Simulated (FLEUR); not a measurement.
# Collinear magnetic orders of CrCuO2 with FLEUR

Does CrCuO2 prefer parallel or opposed moments?

Calculated with FLEUR MaX-R8.1; PBE with U = 3.5 eV on Cr d and U = 6 eV on Cu d; all-electron FLAPW, Dirac cores, scalar-relativistic bands.

Report form: the programs' logs are mostly left out.

## (1) Starting point

The structure is trigonal, space group R-3m (No. 166). Conventional cell: a = 2.973 Å, b = 2.973 Å, c = 17.100 Å, α = 90.00°, β = 90.00°, γ = 120.00°. Nearest to Cr lie 6 O at 1.99 Å. Cu has 2 O at 1.85 Å nearest. O has 1 Cu at 1.85 Å and 3 Cr at 1.99 Å nearest. Farther neighbours and most contacts between anions are not listed.

Coordinates:

```cif
data_structure
_symmetry_space_group_name_H-M 'P 1'
_symmetry_Int_Tables_number 1
_cell_length_a 5.9529
_cell_length_b 5.9529
_cell_length_c 5.9529
_cell_angle_alpha 28.925
_cell_angle_beta 28.925
_cell_angle_gamma 28.925
_cell_volume 43.64
loop_
_atom_site_label
_atom_site_type_symbol
_atom_site_fract_x
_atom_site_fract_y
_atom_site_fract_z
_atom_site_occupancy
Cr1 Cr 0.50000 0.50000 0.50000 1
Cu2 Cu 0.00000 0.00000 0.00000 1
O3 O 0.10792 0.10792 0.10792 1
O4 O 0.89208 0.89208 0.89208 1
```

## (2) Start 1: ferro ++

The parallel start comes first: it shows whether parallel moments hold. The U counters the self-interaction that shrinks the moments of a localised shell.

inpgen writes inp.xml from crystal.txt; cutoffs, mixing, functional, smearing and local orbitals are then set in the file. The k list default-1 (kpts.xml, not shown) is a Γ-centred 10×10×10 mesh; where the ranks do not divide the number of points, some are split in two of half the weight. The seed on Cu dies away in this run, so the pattern is judged on the other seeded atoms.

File inp.xml:

```
<?xml version="1.0" encoding="UTF-8" standalone="no"?>
<fleurInput fleurInputVersion="0.39">
   <comment>
      CrCuO2
   </comment>
   <calculationSetup>
      <cutoffs Kmax="4.4" Gmax="13.2" GmaxXC="13.2" numbands="0"/>
      <scfLoop itmax="120" minDistance="0.0001" maxIterBroyd="15" imix="Anderson" alpha="0.05" precondParam="0.0" spinf="2.0" sdNocoIR="T"/>
      <coreElectrons ctail="T" frcor="F" kcrel="0" coretail_lmax="0"/>
      <xcFunctional name="pbe" relativisticCorrections="F"/>
      <magnetism jspins="2"/>
      <soc l_soc="F" theta="0.0" phi="0.0" spav="F"/>
      <expertModes spex="0" secvar="F"/>
      <geometryOptimization l_f="F" forcealpha="1.0" forcemix="BFGS" epsdisp="0.00001" epsforce="0.00001"/>
      <ldaU l_linMix="F" mixParam="0.05" spinf="1.0"/>
   </calculationSetup>
   <cell>
      <bzIntegration valenceElectrons="37.0" mode="hist" fermiSmearingEnergy="0.00367493">
         <kPointListSelection listName="default-1"/>
         <xi:include xmlns:xi="http://www.w3.org/2001/XInclude" href="kpts.xml"> </xi:include>
      </bzIntegration>
      <xi:include xmlns:xi="http://www.w3.org/2001/XInclude" href="sym.xml"> </xi:include>
      <bulkLattice scale="1.0">
         <bravaisMatrix>
            <row-1>    2.8094558294428196     1.6220400793972072    10.7714389102200006</row-1>
            <row-2>   -2.8094558294428196     1.6220400793972072    10.7714389102200006</row-2>
            <row-3>    0.0000000000000000    -3.2440801587944144    10.7714389102200006</row-3>
         </bravaisMatrix>
      </bulkLattice>
   </cell>
   <atomSpecies>
      <species name="Chromium (3.000" element="Cr" atomicNumber="24">
         <mtSphere radius="2.44" gridPoints="807" logIncrement="0.015"/>
         <atomicCutoffs lmax="10" lnonsphr="8"/>
         <electronConfig flipSpins="F">
            <coreConfig>(1s1/2) (2s1/2) (2p1/2) (2p3/2)</coreConfig>
            <valenceConfig>(3s1/2) (3p1/2) (3p3/2) (4s1/2) (3d3/2) (3d5/2)</valenceConfig>
            <stateOccupation state="(4s1/2)" spinUp="0.5" spinDown="0.5"/>
            <stateOccupation state="(3d3/2)" spinUp="1.0" spinDown="1.0"/>
            <stateOccupation state="(3d5/2)" spinUp="3.0" spinDown="0.0"/>
         </electronConfig>
         <energyParameters s="4" p="4" d="3" f="4"/>
         <ldaU l="2" U="3.5" J="0.0" l_amf="F"/>
         <lo type="SCLO" l="0" n="3" eDeriv="0"/>
         <lo type="SCLO" l="1" n="3" eDeriv="0"/>
      </species>
      <species name="Copper (Cu1.001" element="Cu" atomicNumber="29">
         <mtSphere radius="2.17" gridPoints="717" logIncrement="0.017"/>
         <atomicCutoffs lmax="8" lnonsphr="6"/>
         <electronConfig flipSpins="F">
            <coreConfig>(1s1/2) (2s1/2) (2p1/2) (2p3/2) (3s1/2) (3p1/2) (3p3/2)</coreConfig>
            <valenceConfig>(4s1/2) (3d3/2) (3d5/2)</valenceConfig>
            <stateOccupation state="(4s1/2)" spinUp="1.0" spinDown="0.0"/>
         </electronConfig>
         <energyParameters s="4" p="4" d="3" f="4"/>
         <ldaU l="2" U="6.0" J="0.0" l_amf="F"/>
      </species>
      <species name="Oxygen (O)" element="O" atomicNumber="8">
         <mtSphere radius="1.23" gridPoints="407" logIncrement="0.026"/>
         <atomicCutoffs lmax="6" lnonsphr="4"/>
         <electronConfig flipSpins="F">
            <coreConfig>(1s1/2)</coreConfig>
            <valenceConfig>(2s1/2) (2p1/2) (2p3/2)</valenceConfig>
            <stateOccupation state="(2p1/2)" spinUp="0.666667" spinDown="0.666667"/>
            <stateOccupation state="(2p3/2)" spinUp="1.333333" spinDown="1.333333"/>
         </electronConfig>
         <energyParameters s="2" p="2" d="3" f="4"/>
      </species>
   </atomSpecies>
   <atomGroups>
      <atomGroup species="Chromium (3.000">
         <relPos label="                   1">1.000/2.000 1.000/2.000 1.000/2.000</relPos>
         <force calculate="T" relaxXYZ="TTT"/>
      </atomGroup>
      <atomGroup species="Copper (Cu1.001">
         <relPos label="                   2">.0000000000 .0000000000 .0000000000</relPos>
         <force calculate="T" relaxXYZ="TTT"/>
      </atomGroup>
      <atomGroup species="Oxygen (O)">
         <relPos label="                   3">.1079200000 .1079200000 .1079200000</relPos>
         <relPos label="                   4">-.1079200000 -.1079200000 -.1079200000</relPos>
         <force calculate="T" relaxXYZ="TTT"/>
      </atomGroup>
   </atomGroups>
   <output dos="F" band="F" slice="F">
      <bandDOS minEnergy="-.5*Htr" maxEnergy="0.5*Htr" sigma="0.015" storeEVData="T"/>
      <plotting iplot="0" polar="F">
         <plot TwoD="T" vec1="  1.0  0.0  0.0" vec2="  0.0  1.0  0.0" vec3="  0.0  0.0  1.0" zero="  0.0  0.0  0.0" file="plot"/>
      </plotting>
      <moessbauerParams electricFieldGradient="F" isomerShift="F" coreHyperfine="F" valenceHyperfine="F"/>
   </output>
</fleurInput>
```

File crystal.txt:

```
CrCuO2
&input film=F cartesian=F /
1.48670000000  0.85834664520  5.70000000000
-1.48670000000  0.85834664520  5.70000000000
0.00000000000  -1.71669329040  5.70000000000
1.8897261246
1.0 1.0 1.0

4
24 0.50000000000  0.50000000000  0.50000000000 : 3.000
29 0.00000000000  0.00000000000  0.00000000000 : 1.001
8 0.10792000000  0.10792000000  0.10792000000
8 0.89208000000  0.89208000000  0.89208000000

&kpt div1=10 div2=10 div3=10 gamma=T /
```

The run is started by

```console
OMP_NUM_THREADS=1 inpgen -f crystal.txt > inpgen.log  # inp.xml is then edited as shown
OMP_NUM_THREADS=1 mpirun -n 8 fleur_MPI > fleur.log
```

Wall time 2.5 min (8 MPI ranks of Arm Neoverse N1, shared host); peak memory 0.59 GiB; 20 min of CPU time.

Spin moment in the muffin-tin sphere by atom:

| atom | spin moment in the muffin-tin sphere (μB) |
| --- | --- |
| Cr1 | 2.93 |
| Cu2 | 0.01 |
| O3 | -0.02 |
| O4 | -0.02 |

Read from the output:

| Item | Value |
| --- | --- |
| free energy | -77723.3226 eV |
| program's band gap on this mesh (in a metal only a level spacing) | 2.033 eV |
| magnetization | 3 μB |
| final state | ferromagnetic |

After 26 cycles the largest moment stands at 2.93 μB.

## (3) Run 2 (antiferro q=(0,0,1/2) +-+-)

Another pattern of signs weighs the neighbour shells otherwise.

This order needs a doubled cell of 8 atoms. The mesh is halved along the doubled vector, so that both cells sample the same points. The k list default-1 (kpts.xml, not shown) is a Γ-centred 10×10×5 mesh.

inp.xml: that of step 2 with these lines changed.

```diff
@@ -17,3 +17,3 @@
    <cell>
-      <bzIntegration valenceElectrons="37.0" mode="hist" fermiSmearingEnergy="0.00367493">
+      <bzIntegration valenceElectrons="74.0" mode="hist" fermiSmearingEnergy="0.00367493">
          <kPointListSelection listName="default-1"/>
@@ -26,3 +26,3 @@
             <row-2>   -2.8094558294428196     1.6220400793972072    10.7714389102200006</row-2>
-            <row-3>    0.0000000000000000    -3.2440801587944144    10.7714389102200006</row-3>
+            <row-3>    0.0000000000000000    -6.4881603175888287    21.5428778204400011</row-3>
          </bravaisMatrix>
@@ -46,2 +46,17 @@
       </species>
+      <species name="Chromium (-3.000" element="Cr" atomicNumber="24">
+         <mtSphere radius="2.44" gridPoints="807" logIncrement="0.015"/>
+         <atomicCutoffs lmax="10" lnonsphr="8"/>
+         <electronConfig flipSpins="F">
+            <coreConfig>(1s1/2) (2s1/2) (2p1/2) (2p3/2)</coreConfig>
+            <valenceConfig>(3s1/2) (3p1/2) (3p3/2) (4s1/2) (3d3/2) (3d5/2)</valenceConfig>
+            <stateOccupation state="(4s1/2)" spinUp="0.5" spinDown="0.5"/>
+            <stateOccupation state="(3d3/2)" spinUp="1.0" spinDown="1.0"/>
+            <stateOccupation state="(3d5/2)" spinUp="0.0" spinDown="3.0"/>
+         </electronConfig>
+         <energyParameters s="4" p="4" d="3" f="4"/>
+         <ldaU l="2" U="3.5" J="0.0" l_amf="F"/>
+         <lo type="SCLO" l="0" n="3" eDeriv="0"/>
+         <lo type="SCLO" l="1" n="3" eDeriv="0"/>
+      </species>
       <species name="Copper (Cu1.001" element="Cu" atomicNumber="29">
@@ -53,2 +68,13 @@
             <stateOccupation state="(4s1/2)" spinUp="1.0" spinDown="0.0"/>
+         </electronConfig>
+         <energyParameters s="4" p="4" d="3" f="4"/>
+         <ldaU l="2" U="6.0" J="0.0" l_amf="F"/>
+      </species>
+      <species name="Copper (Cu-1.001" element="Cu" atomicNumber="29">
+         <mtSphere radius="2.17" gridPoints="717" logIncrement="0.017"/>
+         <atomicCutoffs lmax="8" lnonsphr="6"/>
+         <electronConfig flipSpins="F">
+            <coreConfig>(1s1/2) (2s1/2) (2p1/2) (2p3/2) (3s1/2) (3p1/2) (3p3/2)</coreConfig>
+            <valenceConfig>(4s1/2) (3d3/2) (3d5/2)</valenceConfig>
+            <stateOccupation state="(4s1/2)" spinUp="0.0" spinDown="1.0"/>
          </electronConfig>
@@ -71,3 +97,7 @@
       <atomGroup species="Chromium (3.000">
-         <relPos label="                   1">1.000/2.000 1.000/2.000 1.000/2.000</relPos>
+         <relPos label="                   1">1.000/2.000 1.000/2.000 1.000/4.000</relPos>
+         <force calculate="T" relaxXYZ="TTT"/>
+      </atomGroup>
+      <atomGroup species="Chromium (-3.000">
+         <relPos label="                   2">1.000/2.000 1.000/2.000 -1.000/4.000</relPos>
          <force calculate="T" relaxXYZ="TTT"/>
@@ -75,3 +105,7 @@
       <atomGroup species="Copper (Cu1.001">
-         <relPos label="                   2">.0000000000 .0000000000 .0000000000</relPos>
+         <relPos label="                   3">.0000000000 .0000000000 .0000000000</relPos>
+         <force calculate="T" relaxXYZ="TTT"/>
+      </atomGroup>
+      <atomGroup species="Copper (Cu-1.001">
+         <relPos label="                   4">.0000000000 .0000000000 1.000/2.000</relPos>
          <force calculate="T" relaxXYZ="TTT"/>
@@ -79,4 +113,15 @@
       <atomGroup species="Oxygen (O)">
-         <relPos label="                   3">.1079200000 .1079200000 .1079200000</relPos>
-         <relPos label="                   4">-.1079200000 -.1079200000 -.1079200000</relPos>
+         <relPos label="                   5">.1079200000 .1079200000 .0539600000</relPos>
+         <force calculate="T" relaxXYZ="TTT"/>
+      </atomGroup>
+      <atomGroup species="Oxygen (O)">
+         <relPos label="                   6">.1079200000 .1079200000 -.4460400000</relPos>
+         <force calculate="T" relaxXYZ="TTT"/>
+      </atomGroup>
+      <atomGroup species="Oxygen (O)">
+         <relPos label="                   7">-.1079200000 -.1079200000 .4460400000</relPos>
+         <force calculate="T" relaxXYZ="TTT"/>
+      </atomGroup>
+      <atomGroup species="Oxygen (O)">
+         <relPos label="                   8">-.1079200000 -.1079200000 -.0539600000</relPos>
          <force calculate="T" relaxXYZ="TTT"/>
```

File crystal.txt:

```
CrCuO2
&input film=F cartesian=F /
1.48670000000  0.85834664520  5.70000000000
-1.48670000000  0.85834664520  5.70000000000
0.00000000000  -3.43338658080  11.40000000000
1.8897261246
1.0 1.0 1.0

8
24 0.50000000000  0.50000000000  0.25000000000 : 3.000
24 0.50000000000  0.50000000000  0.75000000000 : -3.000
29 0.00000000000  0.00000000000  0.00000000000 : 1.001
29 0.00000000000  0.00000000000  0.50000000000 : -1.001
8 0.10792000000  0.10792000000  0.05396000000
8 0.10792000000  0.10792000000  0.55396000000
8 0.89208000000  0.89208000000  0.44604000000
8 0.89208000000  0.89208000000  0.94604000000

&kpt div1=10 div2=10 div3=5 gamma=T /
```

Elapsed: 15 min, on 8 MPI ranks; peak memory 1.8 GiB.

The run was cut off at its time limit.

After 10 cycles the density distance stands at 0.89 me/bohr³, still falling.

## (4) Order 3, typed as antiferro q=(0,1/2,1/2) +-+-

This order needs a doubled cell of 8 atoms. The mesh is halved along the doubled vector, so that both cells sample the same points. The k list default-1 (kpts.xml, not shown) is a Γ-centred 10×5×10 mesh.

inp.xml: that of step 3 with these lines changed.

```diff
@@ -25,4 +25,4 @@
             <row-1>    2.8094558294428196     1.6220400793972072    10.7714389102200006</row-1>
-            <row-2>   -2.8094558294428196     1.6220400793972072    10.7714389102200006</row-2>
-            <row-3>    0.0000000000000000    -6.4881603175888287    21.5428778204400011</row-3>
+            <row-2>   -5.6189116588856391     3.2440801587944144    21.5428778204400011</row-2>
+            <row-3>   -2.8094558294428196    -1.6220400793972072    21.5428778204400011</row-3>
          </bravaisMatrix>
@@ -97,3 +97,3 @@
       <atomGroup species="Chromium (3.000">
-         <relPos label="                   1">1.000/2.000 1.000/2.000 1.000/4.000</relPos>
+         <relPos label="                   1">1.000/2.000 .0000000000 1.000/2.000</relPos>
          <force calculate="T" relaxXYZ="TTT"/>
@@ -101,3 +101,3 @@
       <atomGroup species="Chromium (-3.000">
-         <relPos label="                   2">1.000/2.000 1.000/2.000 -1.000/4.000</relPos>
+         <relPos label="                   2">1.000/2.000 1.000/2.000 1.000/2.000</relPos>
          <force calculate="T" relaxXYZ="TTT"/>
@@ -109,3 +109,3 @@
       <atomGroup species="Copper (Cu-1.001">
-         <relPos label="                   4">.0000000000 .0000000000 1.000/2.000</relPos>
+         <relPos label="                   4">.0000000000 1.000/2.000 .0000000000</relPos>
          <force calculate="T" relaxXYZ="TTT"/>
@@ -113,3 +113,4 @@
       <atomGroup species="Oxygen (O)">
-         <relPos label="                   5">.1079200000 .1079200000 .0539600000</relPos>
+         <relPos label="                   5">.1079200000 .0000000000 .1079200000</relPos>
+         <relPos label="                   7">-.1079200000 .0000000000 -.1079200000</relPos>
          <force calculate="T" relaxXYZ="TTT"/>
@@ -117,11 +118,4 @@
       <atomGroup species="Oxygen (O)">
-         <relPos label="                   6">.1079200000 .1079200000 -.4460400000</relPos>
-         <force calculate="T" relaxXYZ="TTT"/>
-      </atomGroup>
-      <atomGroup species="Oxygen (O)">
-         <relPos label="                   7">-.1079200000 -.1079200000 .4460400000</relPos>
-         <force calculate="T" relaxXYZ="TTT"/>
-      </atomGroup>
-      <atomGroup species="Oxygen (O)">
-         <relPos label="                   8">-.1079200000 -.1079200000 -.0539600000</relPos>
+         <relPos label="                   6">.1079200000 1.000/2.000 .1079200000</relPos>
+         <relPos label="                   8">-.1079200000 1.000/2.000 -.1079200000</relPos>
          <force calculate="T" relaxXYZ="TTT"/>
```

File crystal.txt:

```
CrCuO2
&input film=F cartesian=F /
1.48670000000  0.85834664520  5.70000000000
-2.97340000000  1.71669329040  11.40000000000
-1.48670000000  -0.85834664520  11.40000000000
1.8897261246
1.0 1.0 1.0

8
24 0.50000000000  0.00000000000  0.50000000000 : 3.000
24 0.50000000000  0.50000000000  0.50000000000 : -3.000
29 0.00000000000  0.00000000000  0.00000000000 : 1.001
29 0.00000000000  0.50000000000  0.00000000000 : -1.001
8 0.10792000000  0.00000000000  0.10792000000
8 0.10792000000  0.50000000000  0.10792000000
8 0.89208000000  0.00000000000  0.89208000000
8 0.89208000000  0.50000000000  0.89208000000

&kpt div1=10 div2=5 div3=10 gamma=T /
```

It took 16 min on 8 MPI ranks; peak memory 1.6 GiB.

The run was cut off at its time limit.

After 11 cycles the density distance stands at 0.44 me/bohr³, still falling.

## (5) Order 4, typed as antiferro q=(0,1/2,1/2) +--+

The cell is doubled to 8 atoms to hold this order. The mesh is halved along the doubled vector, so that both cells sample the same points.

inp.xml: that of step 4 with these lines changed.

```diff
@@ -61,2 +61,13 @@
       </species>
+      <species name="Copper (Cu-1.001" element="Cu" atomicNumber="29">
+         <mtSphere radius="2.17" gridPoints="717" logIncrement="0.017"/>
+         <atomicCutoffs lmax="8" lnonsphr="6"/>
+         <electronConfig flipSpins="F">
+            <coreConfig>(1s1/2) (2s1/2) (2p1/2) (2p3/2) (3s1/2) (3p1/2) (3p3/2)</coreConfig>
+            <valenceConfig>(4s1/2) (3d3/2) (3d5/2)</valenceConfig>
+            <stateOccupation state="(4s1/2)" spinUp="0.0" spinDown="1.0"/>
+         </electronConfig>
+         <energyParameters s="4" p="4" d="3" f="4"/>
+         <ldaU l="2" U="6.0" J="0.0" l_amf="F"/>
+      </species>
       <species name="Copper (Cu1.001" element="Cu" atomicNumber="29">
@@ -68,13 +79,2 @@
             <stateOccupation state="(4s1/2)" spinUp="1.0" spinDown="0.0"/>
-         </electronConfig>
-         <energyParameters s="4" p="4" d="3" f="4"/>
-         <ldaU l="2" U="6.0" J="0.0" l_amf="F"/>
-      </species>
-      <species name="Copper (Cu-1.001" element="Cu" atomicNumber="29">
-         <mtSphere radius="2.17" gridPoints="717" logIncrement="0.017"/>
-         <atomicCutoffs lmax="8" lnonsphr="6"/>
-         <electronConfig flipSpins="F">
-            <coreConfig>(1s1/2) (2s1/2) (2p1/2) (2p3/2) (3s1/2) (3p1/2) (3p3/2)</coreConfig>
-            <valenceConfig>(4s1/2) (3d3/2) (3d5/2)</valenceConfig>
-            <stateOccupation state="(4s1/2)" spinUp="0.0" spinDown="1.0"/>
          </electronConfig>
@@ -104,3 +104,3 @@
       </atomGroup>
-      <atomGroup species="Copper (Cu1.001">
+      <atomGroup species="Copper (Cu-1.001">
          <relPos label="                   3">.0000000000 .0000000000 .0000000000</relPos>
@@ -108,3 +108,3 @@
       </atomGroup>
-      <atomGroup species="Copper (Cu-1.001">
+      <atomGroup species="Copper (Cu1.001">
          <relPos label="                   4">.0000000000 1.000/2.000 .0000000000</relPos>
```

crystal.txt: that of step 4 with these lines changed.

```diff
@@ -11,4 +11,4 @@
 24 0.50000000000  0.50000000000  0.50000000000 : -3.000
-29 0.00000000000  0.00000000000  0.00000000000 : 1.001
-29 0.00000000000  0.50000000000  0.00000000000 : -1.001
+29 0.00000000000  0.00000000000  0.00000000000 : -1.001
+29 0.00000000000  0.50000000000  0.00000000000 : 1.001
 8 0.10792000000  0.00000000000  0.10792000000
```

It took 17 min on 8 MPI ranks; peak memory 1.7 GiB.

The run was cut off at its time limit.

After 11 cycles the density distance stands at 0.51 me/bohr³, still falling.

(Part 1 of 2 ends here.)

[Logs and program files are shortened in this print: banners, set-up blocks, solver, clock and traceback lines can be left out without a mark of their own.]

[Logs are printed without paths, hosts, clocks, repeated set-up lines and the standing remarks that a program may print on its own settings, such as how far it seeks lower states.]

[Hosts, paths, dates, database ids (printed as entryN), source tags and the programs' standing remarks are cut or masked in the printed files.]

[Where a cell is said to come from a database of computed structures, the database is the Materials Project.]
